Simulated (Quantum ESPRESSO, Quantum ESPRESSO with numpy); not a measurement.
## Cd2SeS (invented, CuAu-ordered zincblende type): Seebeck coefficient, 300 K against p-type doping, fitted and tested on a withheld row

System: Cd2SeS (invented, CuAu-ordered zincblende type), 1 S, 1 Se and 2 Cd in the cell, space group P-4m2. Cell as run: a = 4.284, b = 4.284, c = 6.058 Å, angles 90.0, 90.0, 90.0°, 4 atoms. From the study “Carriers in Cd2SeS (invented, CuAu-ordered zincblende type)”.

Method: DFT PBE, scalar-relativistic, plane waves, GBRV ultrasoft pseudopotentials (Quantum ESPRESSO 7.5). Settings shared by all rows: cutoff 40 Ry. At 300 K and 1e18 cm⁻³ the holes give a Lorenz number of 2.14e-8 V²/K², against 1.86e-8 for one parabolic band: non-parabolic or further bands raise it, and so does an edge that the interpolation resolves poorly, so the value is rough. Semilocal functionals usually give gaps that are too small, and light masses that are too light along with them. Spin–orbit coupling is left out, which can shift and split bands of the heavier elements. The structure was built on a prototype and is not known to exist; its stability against other structures was not tested.

Mean of the diagonal.

Computed values, one withheld:

| p-type doping (cm⁻³) | Seebeck coefficient, 300 K (μV/K) |
| --- | --- |
| 1.000e17 | ? |
| 1.000e18 | 583.6 |
| 3.000e18 | 489.3 |
| 1.000e19 | 387.1 |
| 3.000e19 | 296.7 |
| 1.000e20 | 205.6 |
| 3.000e20 | 134.2 |
| 1.000e21 | 70.2 |

**Question.** Fit the rows given and predict the Seebeck coefficient, 300 K at p-type doping = 1.000e17 cm⁻³.

**Law.** For a non-degenerate semiconductor the Seebeck coefficient moves by (k/e) ln 10 = 198 μV/K for each decade of carriers, a straight line in log10 n. Only rows with |S| over 200 μV/K (a picked bound, near the onset of degeneracy) and past any maximum of |S| are used. In symbols, S = c0 + c1 log10 n, with Seebeck coefficient, 300 K in μV/K.

**Fit.** Least squares on 5 rows: the means are 18.9908 for log10 n and 392.46 for the value; the sums about the means are Sxx = 2.50063 and Sxy = -474.325. So c1 = Sxy/Sxx = -189.682 and c0 = 392.46 − c1 × 18.9908 = 3994.67.

```
p-type doping (cm⁻³)  log10 n  computed     fit  computed − fit
            1.000e18       18     583.6  580.39            3.21
            3.000e18   18.477     489.3  489.92           -0.62
            1.000e19       19     387.1  390.71           -3.61
            3.000e19   19.477     296.7  300.23           -3.53
            1.000e20       20     205.6  201.03            4.57
```

The slope is -190 μV/K a decade, 96 % of the non-degenerate 198.

**Prediction.** At p-type doping = 1.000e17 cm⁻³, log10 n = 17, so the law predicts 770.08 μV/K. The computed value is 781.8 μV/K, 11.72 above the prediction (1.5 % of it). The row lies beyond the fitted rows, so this is an extrapolation. The miss is 3.5 times the rms residual of the fit, 3.38.

Measured cost of this study's runs, whether or not they are used above (Quantum ESPRESSO's pw.x, PBE, Cd2SeS, 4 atoms, cutoff 40 Ry), all on 4 MPI ranks of Arm Neoverse N1, shared host:

| run | k-mesh | dense mesh | runs | wall time |
| --- | --- | --- | --- | --- |
| SCF | 4×4×4 | – | 1 | 16 s |
| cell relaxation | 6×6×4 | – | 1 | 3.8 min |
| SCF | 6×6×4 | – | 1 | 32 s |
| states at fixed density | 14×14×10 | 14×14×10 | 1 | 2.4 min |
| bands at fixed density | – | – | 2 | 49 to 98 s each |

Each time is that of one step. Some steps read the files of earlier runs, which need not all be listed here.

[Launcher and loader lines and one remark on files are left out of these logs.]

[Logs are printed without paths, hosts, clocks, repeated set-up lines and the standing remarks that a program may print on its own settings, such as how far it seeks lower states.]

[Hosts, paths, dates, database ids (printed as entryN), source tags and the programs' standing remarks are cut or masked in the printed files.]
